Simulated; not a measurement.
## CsPbCl3 (model cell, started as cubic perovskite with Pb in the octahedra), mode at q = (-0.5, -0.5, -0.5) of 48.0i cm⁻¹, pattern of space group no. 140: energy from the parent against largest atomic shift, fitted and tested on a withheld row

System: CsPbCl3 (model cell, started as cubic perovskite with Pb in the octahedra), mode at q = (-0.5, -0.5, -0.5) of 48.0i cm⁻¹, pattern of space group no. 140, 2 Cs, 2 Pb and 6 Cl in the cell. Cell as run: a = 7.945, b = 7.945, c = 7.945 Å, angles 90.0, 60.0, 60.0°, 10 atoms. From the study “CsPbCl3 (model cell, started as cubic perovskite with Pb in the octahedra): following an unstable mode”.

Method: DFT PBEsol, scalar-relativistic, plane waves, PAW; PAW set soft_1. Settings shared by all rows: cutoff 420 eV. Of the 4 patterns followed to their end from this parent, this one reaches the lowest energy. Another end point lies within 1 meV/atom; how such a difference moves with mesh and cutoff was not tested. Each path keeps the symmetry of its pattern, so a lower phase may lie along a pattern not tried. Spin-orbit coupling is left out, which can matter for the heavy elements here. The starting cell was built on a prototype and not taken from a measurement, so the phase need not exist.

The table, with one value held back:

```csv
largest atomic shift (Å),energy from the parent (meV/atom)
0,0.00
0.04,-0.10
0.08,-0.38
0.14,-1.14
0.22,-2.68
0.32,?
0.45,-8.47
0.6,-10.32
```

Choose a law, fit it, and give the withheld energy from the parent (largest atomic shift = 0.32 Å).

**Law.** Measured from the parent, where it is zero, the energy is expanded in even powers of the amplitude, as for a mode whose two signs are alike. In symbols, E = c2 u² + c4 u⁴ + c6 u⁶, with energy from the parent in meV/atom.

**Fit.** Least squares on 6 rows gives c2 = -59.82, c4 = 91.84 and c6 = -14.7312.

```csv
largest atomic shift (Å),computed,fit,computed − fit
0.04,-0.10,-0.095,-0.005
0.08,-0.38,-0.379,-0.001
0.14,-1.14,-1.137,-0.003
0.22,-2.68,-2.682,0.002
0.45,-8.47,-8.470,0.000
0.6,-10.32,-10.320,0.000
```

The quadratic term is negative, so the parent is unstable along this mode; the fit's minimum lies at u = 0.597 Å, 10.3 meV/atom down.

**Prediction.** At largest atomic shift = 0.32 Å the law predicts -5.178 meV/atom. The computed value is -5.18 meV/atom, within one unit of its last digit of the prediction. The row lies between fitted rows, so this is an interpolation. The miss is of the size of the rounding of the printed values.

Wall times in the study that this comes from, which may hold more runs than are used here (PBEsol, CsPbCl3, cutoff 420 eV), all on 4 threads of Arm Neoverse V1, shared host:

| run | atoms | k-mesh | q-mesh | runs | wall time |
| --- | --- | --- | --- | --- | --- |
| SCF | 5 | 4×4×4 | – | 2 | 1.3 to 5.8 s each |
| cell relaxation | 5 | 4×4×4 | – | 3 | 2.5 to 6.6 s each |
| DFPT phonons | 5 | 4×4×4 | – | 1 | 48 s |
| cell relaxation | 5 | 8×8×8 | – | 1 | 11 s |
| DFPT phonons | 5 | 8×8×8 | – | 1 | 2.8 min |
| DFPT phonons | 5 | 8×8×8 | 2×2×2 | 1 | 6.8 min |
| SCF | 10 | 6×6×6 | – | 9 | 7.5 to 17 s each |

[Logs are printed without paths, hosts, clocks, repeated set-up lines and the standing remarks that a program may print on its own settings, such as how far it seeks lower states.]

[Hosts, paths, dates, database ids (printed as entryN), source tags and the programs' standing remarks are cut or masked in the printed files.]
